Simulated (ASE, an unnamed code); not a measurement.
# Relaxing h-BN/fluorographene heterobilayer (74 atoms)

Aim: bring h-BN/fluorographene heterobilayer (74 atoms) to a nearby minimum of the energy and see what moves.

Program: the unnamed code. Level of theory: Kohn-Sham DFT, PBE+D4, PAW (set soft_2), plane waves. Results are calculated unless marked as measured.

### 1. The structure

The cell holds 74 atoms: 13 B, 13 N, 24 C and 24 F. Its edges and angles: a = 9.018 Å, b = 9.017 Å, c = 22.150 Å, α = 90.0°, β = 90.0°, γ = 120.0°. It derives from BN and CF. 13 cells of h-BN (a = 2.504 Å, strained -0.12 %) and 12 cells of fluorographene (a = 2.6 Å, +0.12 %) on one hexagonal cell, twist 16.10 deg; facing planes 2.91 Å apart; 16 Å of vacuum; displaced by a Gaussian of 0.01 Å. Regions: layer 1, 26 atoms (13 B and 13 N); layer 2, 48 atoms (24 C and 24 F). Vacuum lies along c.

Coordinates:

```xyz
74
Lattice="9.0175 0.0000 0.0000 -4.5088 7.8094 0.0000 0.0000 0.0000 22.1500" Properties=species:S:1:pos:R:3
B    -1.7264    7.0219    7.9935
N    -1.4198    5.6125    7.9902
B     0.0140    5.2055    8.0026
N     0.3513    3.8010    8.0012
B     0.6877    7.6233    8.0128
N     1.0332    6.2006    7.9944
B     1.0456    0.9866    8.0024
N    -3.1204    7.4186    8.0041
B     1.7223    3.4029    7.9795
N     2.0807    1.9952    8.0008
B     2.4368    5.8153    8.0024
N     2.7842    4.4143    7.9948
B     7.6230    0.4107    7.9942
N     3.4631    6.7980    8.0046
B     3.4659    1.6047    8.0230
N     3.8130    0.2068    8.0043
B     4.1657    4.0121    7.9979
N     4.5060    2.6079    8.0048
B     4.8525    6.4110    8.0021
N     5.2096    5.0007    8.0046
B     5.8966    2.2043    8.0004
N     6.2306    0.8113    8.0119
B    -2.4200    4.6039    7.9700
N     6.9414    3.2024    7.9973
B    -0.7067    2.7996    8.0092
N    -0.3440    1.4060    7.9899
C     2.3181    4.0251   12.2868
C     3.0628    2.7067   12.7642
F     2.3201    3.9979   10.9016
F     3.0692    2.7173   14.1315
C     2.3177    6.6042   12.2859
C     3.0718    5.3108   12.7575
F     2.3148    6.6166   10.9056
F     3.0597    5.3153   14.1476
C     4.5581    0.1013   12.2753
C     0.7990    6.5936   12.7803
F     4.5835    0.1075   10.9160
F     0.8179    6.6252   14.1547
C     4.5571    2.7263   12.2851
C     5.3131    1.4004   12.7697
F     4.5755    2.7002   10.9131
F     5.3373    1.4240   14.1430
C     4.5629    5.3063   12.2950
C     5.3178    4.0124   12.7810
F     4.5693    5.3226   10.9040
F     5.3192    4.0234   14.1514
C     6.8166    1.4108   12.2802
C     7.5565    0.1189   12.7639
F     6.8276    1.4172   10.8989
F     7.5772    0.1125   14.1550
C    -2.1805    4.0120   12.2826
C    -1.4550    2.6992   12.7812
F    -2.1845    4.0108   10.9115
F    -1.4482    2.7037   14.1465
C    -2.1990    6.6107   12.2952
C    -1.4242    5.2926   12.7564
F    -2.1915    6.6083   10.9173
F    -1.4438    5.2977   14.1474
C     0.0681    0.1091   12.2857
C    -3.7067    6.6085   12.7595
F     0.0764    0.1218   10.9069
F    -3.6861    6.6096   14.1364
C     0.0656    2.7027   12.2636
C     0.8164    1.4019   12.7850
F     0.0683    2.7210   10.9080
F     0.8161    1.4023   14.1616
C     0.0500    5.3180   12.2857
C     0.8296    4.0171   12.7925
F     0.0480    5.2932   10.9100
F     0.8286    4.0208   14.1328
C     2.3226    1.4305   12.3034
C     3.0738    0.1084   12.7770
F     2.3234    1.3994   10.9175
F     3.0778    0.1003   14.1450
```

### 2. Single point at the start

A single point comes first, to see the forces before anything moves.

input.yaml

```yaml
crystal:
  lattice:
    - [9.0175, 0.0, 0.0]
    - [-4.50875, 7.80938, 0.0]
    - [0.0, 0.0, 22.15]
  atoms:
    - { symbol: B, position: [0.25813, 0.89916, 0.36088] }
    - { symbol: "N", position: [0.2019, 0.71869, 0.36073] }
    - { symbol: B, position: [0.33484, 0.66657, 0.36129] }
    - { symbol: "N", position: [0.28232, 0.48672, 0.36123] }
    [... 64 atom lines left out ...]
    - { symbol: F, position: [0.34422, 0.6778, 0.49255] }
    - { symbol: F, position: [0.34932, 0.51487, 0.63805] }
    - { symbol: C, position: [0.34916, 0.18318, 0.55546] }
    - { symbol: C, position: [0.34781, 0.01388, 0.57684] }
    - { symbol: F, position: [0.34726, 0.1792, 0.49289] }
    - { symbol: F, position: [0.34773, 0.01284, 0.6386] }
kpoints:
  mp_grid: { grid: [2, 2, 1] }
hamiltonian:
  xc: pbe
  dispersion: d4
scf:
  occupations: { method: gaussian, width: 0.025 }
output:
  forces: true
  populations: intrinsic
  dos:
    method: { smearing: { sigma: 0.08 } }
    de: 0.1
    projected:
      site_lists:
        B: [B]
        C: [C]
        F: [F]
        "N": ["N"]
        layer_1: [0, 1, 2, 3, 4, 5, 6, 7, 8, 9, 10, 11, 12, 13, 14, 15, 16, 17, 18, 19, 20, 21, 22, 23, 24, 25]
        layer_2: [26, 27, 28, 29, 30, 31, 32, 33, 34, 35, 36, 37, 38, 39, 40, 41, 42, 43, 44, 45, 46, 47, 48, 49, 50, 51, 52, 53, 54, 55, 56, 57, 58, 59, 60, 61, 62, 63, 64, 65, 66, 67, 68, 69, 70, 71, 72, 73]
  eigenvalues: true
```

Run with:

```
> dft run input.yaml --threads 8 --pin off --max-ram 15872MiB --backend cpu --events-out ev --progress --plain --runs-dir out
```

Numbers of over 12 decimals in the logs are rounded to 6 here.

Log:

```text
Engine: dft, x86_64-unknown-linux-gnu
Pseudopotentials: kind: paw
Pseudopotential: B, paw, valence charge 3, recommended cutoff 420 eV (normal), B.paw
Pseudopotential: N, paw, valence charge 5, recommended cutoff 420 eV (normal), N.paw
Pseudopotential: C, paw, valence charge 4, recommended cutoff 420 eV (normal), C.paw
Pseudopotential: F, paw, valence charge 7, recommended cutoff 420 eV (normal), F.paw
[... 5 lines on functional and potentials left out ...]
Crystal: 74 atoms, lattice volume = 1559.827 Å³
Basis set: ecut = 420 eV, 30387 PW (Γ), exchange–correlation on 128×128×300 points (8 copies of the dense FFT grid, shifted against one another)
Bands: 258, of which v1, the nominal top of the filled ones, is band 184 counted from 1 (183 counted from 0)
Symmetry: 1 space group operations
Space group: P1 (ITA 1), of the structure as read, at distance tolerance 1.2e-4 Å
k-points: 4
[... 9 lines on functional and potentials left out ...]
Initial density: superposition of atomic densities (neutral atoms: chi_scale 0, normalization atom), corrected by the library's trained network
Initial wavefunctions: pseudopotential atomic-orbital guess
Functional: x = pbe(κ = 0.804, μ = 0.219515), c = pbe(β = 0.066725)
SCF iter   1: F=—  HF=-32454.503992 eV  |F-HF|=—  |Δ(HF+E_count)|=         —  Δρ=5.10e-3  dr2=5.03e-1  ethr=1.77e-3  ⟨swp⟩=8.2  Hψ=4637  notcnv=0  defer=237
preconditioner: auto → Resta (q_TF=auto, 2.145 Å⁻¹)  ε∞=2.1  [insulator: Δε(μ)=2.399 eV  Ē_g=17.111 eV  σ=0.025 eV  W_gap=1.00  n_scr=236 (ndim 8)  ℏωp=18.0 eV  f_vac=0.589  D(μ)=0.00/eV (n_scr^D=0)  ε∞_Penn≈2.1  vacuum switching on, ρ_ref=2.1e-2 e/Å³]
SCF iter   2: F=—  HF=-32454.379541 eV  |F-HF|=—  |Δ(HF+E_count)|=   1.24e-1  Δρ=2.65e-3  dr2=1.20e-1  ethr=1.37e-4  ⟨swp⟩=2.5  Hψ=1541  notcnv=0  defer=275
SCF iter   3: F=—  HF=-32454.345951 eV  |F-HF|=—  |Δ(HF+E_count)|=   3.36e-2  Δρ=1.33e-3  dr2=3.55e-2  ethr=3.25e-5  ⟨swp⟩=2.0  Hψ=1287  notcnv=0  defer=275
SCF iter   4: F=—  HF=-32454.336028 eV  |F-HF|=—  |Δ(HF+E_count)|=   9.92e-3  Δρ=3.80e-4  dr2=1.97e-3  ethr=9.64e-6  ⟨swp⟩=2.8  Hψ=1738  notcnv=0  defer=263
SCF iter   5: F=—  HF=-32454.335788 eV  |F-HF|=—  |Δ(HF+E_count)|=   2.39e-4  Δρ=1.59e-4  dr2=2.76e-4  ethr=5.36e-7  ⟨swp⟩=2.0  Hψ=1465  notcnv=0  defer=263
SCF iter   6: F=—  HF=-32454.335852 eV  |F-HF|=—  |Δ(HF+E_count)|=   6.35e-5  Δρ=5.37e-5  dr2=2.65e-5  ethr=7.50e-8  ⟨swp⟩=2.0  Hψ=1465  notcnv=0  defer=263
SCF iter   7: F=—  HF=-32454.336951 eV  |F-HF|=—  |Δ(HF+E_count)|=   1.10e-3  Δρ=1.43e-5  dr2=1.73e-6  ethr=7.21e-9  ⟨swp⟩=2.0  Hψ=1505  notcnv=0  defer=263
SCF iter   8: F=—  HF=-32454.336953 eV  |F-HF|=—  |Δ(HF+E_count)|=   2.48e-6  Δρ=5.95e-6  dr2=2.56e-7  ethr=4.70e-10  ⟨swp⟩=2.2  Hψ=1562  notcnv=0  defer=263
SCF iter   9: F=-32454.336954 eV  HF=-32454.336954 eV  |F-HF|=2.58e-8  |Δ(HF+E_count)|=   4.06e-7  Δρ=1.64e-6  dr2=2.43e-8  ethr=2.72e-11  ⟨swp⟩=21.2  Hψ=6702  notcnv=0
SCF 1 converged in 9 iterations: F = -32454.336954 eV  dr2 = 2.43e-8
  greatest PAW one-centre occupation: 0.935 electrons in one spin orbital (limit 2), on the F atom at site 40 (counted from 0), in its partial waves of l = 0
SCF converged after 9 iterations
Free energy (F): -32454.336954 eV
Harris-Foulkes:  -32454.336954 eV  (|F-HF|=2.58e-8)
Internal energy: -32454.336954 eV  (E = F + TS)
E sigma→0 (E₀):  -32454.336954 eV
Fermi energy:    -0.460694 eV
--- Per-component energies (eV) ---
  E_band       = -4149.535014
  E_kinetic    = 9481.392005
  E_local      = -280187.169056  (includes V_loc(G=0)·N_el)
  E_nonlocal   = 3145.904159
  E_hartree    = 135393.851444
  E_xc         = -4247.405693
  E_vxc        = -5346.785587  (∫ρ·V_xc dr)
  E_paw        = -9873.103150  (= ΣΔE_a)
  E_vpaw       = -2030.625716  (= ΣTr[D̂ρ^β])
  E_aug_tail   = 0.050836  (compensation charges beyond the density's cutoff)
  E_ewald      = 113839.915832
  E_disp       = -7.773330  (pairwise vdW)
  E_smearing   = -0.000000  (= −TS)
  E_closure    = -0.000000  (closes the sum)
  Σ components = -32454.336954   (vs F -32454.336954, Δ=0.00e0)
--- Forces (eV/Å), atoms counted from 1 ---
  atom   1  B     -0.61213243    -0.43953331     0.03568019
  atom   2  N      2.01809556     0.04354408    -0.09026705
  atom   3  B     -1.30254883    -0.02251399    -0.17527838
  atom   4  N     -0.60695653     0.10754534    -0.03408224
  atom   5  B      0.04175888    -0.72051222    -0.17820992
  atom   6  N      0.48075621     0.86972107     0.10596529
  atom   7  B     -0.27508356     0.86113347    -0.09526158
  atom   8  N     -0.03342080    -0.68719102    -0.05936550
  atom   9  B      0.92414437    -0.00606314     0.22587323
  atom  10  N     -0.14005639     0.33184879    -0.02057798
  atom  11  B     -0.65201562    -0.58205537    -0.10529854
  atom  12  N     -0.60838901    -0.38275394    -0.10003383
  atom  13  B      0.20020701    -0.40140269     0.07891234
  atom  14  N      0.29642692     1.15771026    -0.04782341
[...]
atom  73  F     -0.04336459     0.13757362     0.37268276
  atom  74  F      0.10648653     0.02740483     0.16396207
  max |Σ_I F_I| component: 4.78e-5 eV/Å
--- Band table (eV) ---
  k-point 0: bands = ["-28.4716", "-28.0767", "-27.9655", "-27.9139", [... 242 levels ...], "7.6098", "7.6647", "7.7034", "7.7045", "7.7163", "7.7255", "7.7403", "7.7685", "8.1072", "8.1301", "8.6237", "8.6291"]
[...]
--- intrinsic populations: 74 sites ---
  site symbol       q [e]
     0      B      2.6129
     1      N      5.3915
     2      B      2.6141
[...]
73      F      7.2526
  spilling = 0.000000 (of n_electrons = 368.000000)
```

Wall time 11 s (8 threads of AMD EPYC 9R45, shared host); peak memory 7 GiB.

The run gave:

- free energy: -32454.3370 eV
- free energy per atom: -438.5721 eV/atom
- SCF cycles: 9
- r.m.s. force component: 0.3996 eV/Å
- longest force: 2.021 eV/Å
- Fermi energy: -0.4607 eV
- gap (highest filled to lowest empty level): 1.485 eV

The r.m.s. force component of 0.40 eV/Å sets the starting point.

Length of the force by element:

| element | coordination | atoms | mean length of the force (eV/Å) | spread | least | most |
| --- | --- | --- | --- | --- | --- | --- |
| B | all | 13 | 0.697 | 0.283 | 0.197 | 1.31 |
| C | all | 24 | 0.748 | 0.305 | 0.239 | 1.42 |
| F | all | 24 | 0.320 | 0.189 | 0.0919 | 0.950 |
| N | all | 13 | 0.690 | 0.474 | 0.187 | 2.02 |

### 3. Relaxation

The atoms are relaxed in the fixed cell, aiming at the force tolerance of the input.

input.yaml, the sections that differ from step 2:

```yaml
output:
  forces: true
relax:
  f_tol: 0.03
  max_steps: 104
# crystal, kpoints, hamiltonian, scf: as in step 2
```

Log:

```text
[...]
Crystal: 74 atoms, lattice volume = 1559.827 Å³
Basis set: ecut = 420 eV, 30387 PW (Γ), exchange–correlation on 128×128×300 points (8 copies of the dense FFT grid, shifted against one another)
Bands: 258, of which v1, the nominal top of the filled ones, is band 184 counted from 1 (183 counted from 0)
Symmetry: 1 space group operations
[...]
k-points: 4
[...]
SCF iter   1: F=—  HF=-32454.503990 eV  |F-HF|=—  |Δ(HF+E_count)|=         —  Δρ=5.10e-3  dr2=5.03e-1  ethr=1.77e-3  ⟨swp⟩=8.2  Hψ=4637  notcnv=0  defer=237
[...]
SCF iter   7: F=-32454.336953 eV  HF=-32454.336951 eV  |F-HF|=1.91e-6  |Δ(HF+E_count)|=   2.80e-5  Δρ=1.17e-5  dr2=1.34e-6  ethr=6.11e-9  ⟨swp⟩=4.0  Hψ=3029  notcnv=0
SCF 1 converged in 7 iterations: F = -32454.336953 eV  dr2 = 1.34e-6
[...]
relax step   1: F+E_penalty+E_count = -32454.33695323 eV  Δ(F+E_penalty+E_count) = +0.000e0 eV  max|allowed force component| = 2.018e0 eV/Å  Δτ_max = 0.0000 Å  (7 SCF iters, dr2 threshold 2.25e-5 eV, accepted)
[...]
relax step   2: F+E_penalty+E_count = -32454.66299677 eV  Δ(F+E_penalty+E_count) = -3.260e-1 eV  max|allowed force component| = 1.055e0 eV/Å  Δτ_max = 0.1941 Å  (8 SCF iters, dr2 threshold 1.00e-4 eV, accepted)
[...]
relax step   3: F+E_penalty+E_count = -32454.74905535 eV  Δ(F+E_penalty+E_count) = -8.606e-2 eV  max|allowed force component| = 2.720e-2 eV/Å  Δτ_max = 0.0177 Å  (5 SCF iters, dr2 threshold 6.96e-5 eV, accepted)
[...]
relax step   4: F+E_penalty+E_count = -32454.74905858 eV  Δ(F+E_penalty+E_count) = -3.239e-6 eV  max|allowed force component| = 2.775e-2 eV/Å  Δτ_max = 0.0000 Å  (5 SCF iters, accepted)
SCF converged after 5 iterations
Free energy (F): -32454.749059 eV
[...]
Internal energy: -32454.749059 eV  (E = F + TS)
E sigma→0 (E₀):  -32454.749059 eV
Fermi energy:    -0.451853 eV
[...]
--- Forces (eV/Å), atoms counted from 1 ---
  atom   1  B      0.00138592     0.00137276     0.00396517
  atom   2  N     -0.00496807     0.00313634    -0.00287028
  atom   3  B     -0.00068121     0.00263028     0.00288000
  atom   4  N      0.00405239    -0.00391576    -0.00284853
  atom   5  B      0.00078111    -0.00177429     0.00502164
  atom   6  N      0.00191297    -0.00207058    -0.00332273
  atom   7  B     -0.00152483     0.00089010     0.00097444
  atom   8  N      0.00078580     0.00057187    -0.00135348
  atom   9  B      0.00030471    -0.00187124     0.00032628
  atom  10  N      0.00090188    -0.00047758    -0.00156752
  atom  11  B     -0.00344358     0.00223014     0.00350692
  atom  12  N      0.00273906     0.00020250     0.00010929
  atom  13  B      0.00151987     0.00538414     0.00032747
  atom  14  N      0.00321879    -0.00219900    -0.00165409
[...]
atom  73  F     -0.00507551    -0.00155262    -0.01374442
  atom  74  F     -0.00408180     0.00088529     0.00286280
  max |Σ_I F_I| component: 1.84e-5 eV/Å
--- Relaxed structure (4 steps of the walk, 4 accepted, 0 SCFs on fresh bases) ---
  F+E_penalty+E_count = -32454.74905858 eV   max|allowed force component| = 2.775e-2 eV/Å
  atoms:
    - { symbol: B, position: [0.256422, 0.897714, 0.354291] }
    - { symbol: N, position: [0.205149, 0.718223, 0.354338] }
    - { symbol: B, position: [0.333352, 0.666950, 0.354278] }
    - { symbol: N, position: [0.282057, 0.487479, 0.354308] }
[...]
- { symbol: F, position: [0.347138, 0.013575, 0.642352] }
```

Run time: 16 s. Hardware: 8 threads; peak memory 6.9 GiB.

The steps of the relaxation:

| step | energy less that of the first step (eV) | largest force component (eV/Å) |
| --- | --- | --- |
| 1 | 0.0000 | 2.0181 |
| 2 | -0.3260 | 1.0551 |
| 3 | -0.4121 | 0.0272 |
| 4 | -0.4121 | 0.0277 |

The atoms that moved most (Å):

| atom | dx | dy | dz | length |
| --- | --- | --- | --- | --- |
| B15 | 0.001 | -0.001 | -0.180 | 0.180 |
| B5 | 0.005 | -0.012 | -0.166 | 0.167 |
| N22 | 0.011 | -0.008 | -0.164 | 0.165 |
| N18 | 0.002 | -0.003 | -0.163 | 0.163 |
| B25 | 0.012 | 0.006 | -0.162 | 0.162 |
| N16 | 0.001 | -0.004 | -0.159 | 0.159 |
| N20 | -0.008 | 0.007 | -0.157 | 0.158 |
| B3 | -0.015 | 0.003 | -0.155 | 0.156 |

The relaxation changed the energy by -5.57 meV/atom, and atoms moved by 0.11 Å r.m.s., 0.18 Å at most.

### 4. Local order after relaxation

Bonds before and after, by the cutoffs listed below:

| pair | bonds before | bonds after | mean before (Å) | mean after (Å) | spread before (Å) | spread after (Å) |
| --- | --- | --- | --- | --- | --- | --- |
| C-C | 36 | 36 | 1.580 | 1.581 | 0.016 | 0.000 |
| C-F | 24 | 24 | 1.375 | 1.371 | 0.012 | 0.000 |
| B-N | 39 | 39 | 1.444 | 1.444 | 0.014 | 0.000 |

Normalised to the volume that the atoms fill. g(r), total and by pair (bins of 0.2 Å):

| r (Å) | total | C-C | C-F | C-B | C-N | F-F | F-B |
| --- | --- | --- | --- | --- | --- | --- | --- |
| 1.30 | 1.09 | 0.00 | 5.20 | 0.00 | 0.00 | 0.00 | 0.00 |
| 1.50 | 2.90 | 11.85 | 0.00 | 0.00 | 0.00 | 0.00 | 0.00 |
| 1.70 | 0.00 | 0.00 | 0.00 | 0.00 | 0.00 | 0.00 | 0.00 |
| 1.90 | 0.00 | 0.00 | 0.00 | 0.00 | 0.00 | 0.00 | 0.00 |
| 2.10 | 0.00 | 0.00 | 0.00 | 0.00 | 0.00 | 0.00 | 0.00 |
| 2.30 | 1.09 | 0.00 | 5.20 | 0.00 | 0.00 | 0.00 | 0.00 |
| 2.50 | 1.05 | 0.00 | 0.00 | 0.00 | 0.00 | 0.00 | 0.00 |
| 2.70 | 1.79 | 8.55 | 0.00 | 0.00 | 0.00 | 8.55 | 0.00 |
| 2.90 | 1.85 | 0.00 | 6.85 | 0.00 | 0.00 | 0.00 | 0.00 |
| 3.10 | 0.35 | 3.21 | 0.00 | 0.00 | 0.00 | 0.00 | 0.08 |
| 3.30 | 0.16 | 0.00 | 0.00 | 0.00 | 0.00 | 0.00 | 0.70 |
| 3.50 | 0.86 | 0.00 | 2.37 | 0.00 | 0.00 | 2.30 | 0.50 |
| 3.70 | 0.18 | 0.00 | 0.00 | 0.00 | 0.00 | 0.00 | 0.77 |
| 3.90 | 0.53 | 0.00 | 0.00 | 0.00 | 0.00 | 0.00 | 0.30 |
| 4.10 | 0.56 | 3.62 | 0.00 | 0.00 | 0.00 | 0.00 | 0.77 |
| 4.30 | 1.09 | 0.00 | 3.07 | 0.00 | 0.00 | 0.00 | 0.36 |
| 4.50 | 0.95 | 2.87 | 0.00 | 0.25 | 0.25 | 4.37 | 0.56 |
| 4.70 | 0.71 | 0.00 | 2.63 | 0.41 | 0.41 | 0.00 | 0.28 |
| 4.90 | 0.23 | 0.00 | 0.00 | 0.47 | 0.47 | 0.00 | 0.53 |
| 5.10 | 0.76 | 0.00 | 0.00 | 0.69 | 0.69 | 2.23 | 0.44 |
| 5.30 | 1.38 | 2.15 | 2.04 | 0.78 | 0.78 | 2.15 | 0.32 |
| 5.50 | 0.53 | 2.00 | 0.00 | 0.89 | 0.89 | 0.00 | 0.52 |
| 5.70 | 0.67 | 0.00 | 1.79 | 0.60 | 0.60 | 0.00 | 0.23 |
| 5.90 | 0.28 | 0.00 | 0.00 | 0.80 | 0.80 | 0.00 | 0.43 |
| 6.10 | 0.31 | 0.81 | 0.00 | 0.61 | 0.67 | 0.00 | 0.37 |
| 6.30 | 0.71 | 0.00 | 0.74 | 0.74 | 0.68 | 1.47 | 0.32 |
| 6.50 | 0.44 | 1.36 | 0.00 | 0.62 | 0.62 | 0.00 | 0.68 |
| 6.70 | 0.57 | 0.00 | 0.00 | 0.57 | 0.57 | 0.00 | 0.59 |

Bonds by pair of elements; cutoffs follow the first minimum of g(r), held within bounds set by covalent radii, and pairs that aren't listed don't count as bonded:

| pair A-B | cutoff (Å) | bonds | mean length (Å) | spread (Å) | shortest (Å) | B about A | A about B |
| --- | --- | --- | --- | --- | --- | --- | --- |
| C-C | 1.85 | 36 | 1.58 | 0 | 1.58 | 3 | 3 |
| C-F | 1.62 | 24 | 1.37 | 0 | 1.37 | 1 | 1 |
| B-N | 1.82 | 39 | 1.44 | 0 | 1.44 | 3 | 3 |

How many atoms have how many bonded neighbours:

| element | mean | 1 | 3 | 4 |
| --- | --- | --- | --- | --- |
| B | 3 | 0 | 13 | 0 |
| C | 4 | 0 | 0 | 24 |
| F | 1 | 24 | 0 | 0 |
| N | 3 | 0 | 13 | 0 |

Bond angles, per cent of each kind in bins of 5°:

| angle (°) | C-C-C | C-C-F | B-N-B | N-B-N |
| --- | --- | --- | --- | --- |
| 105–110 | 0.0 | 100.0 | 0.0 | 0.0 |
| 110–115 | 100.0 | 0.0 | 0.0 | 0.0 |
| 115–120 | 0.0 | 0.0 | 51.3 | 48.7 |
| 120–125 | 0.0 | 0.0 | 48.7 | 51.3 |

Bond angles (no mean is given where the spread exceeds 20°):

| angle | count | mean (°) | spread (°) |
| --- | --- | --- | --- |
| C-C-C | 72 | 111 | 0 |
| C-C-F | 72 | 108 | 0 |
| B-N-B | 39 | 120 | 0 |
| N-B-N | 39 | 120 | 0 |

By these cutoffs all B atoms have 3, all C atoms have 4, all F atoms have 1 and all N atoms have 3 bonded neighbours.

(Continued in part 2 of 2.)

[Logs are printed without paths, hosts, clocks, repeated set-up lines and the standing remarks that a program may print on its own settings, such as how far it seeks lower states.]

[Hosts, paths, dates, database ids (printed as entryN), source tags and the programs' standing remarks are cut or masked in the printed files.]
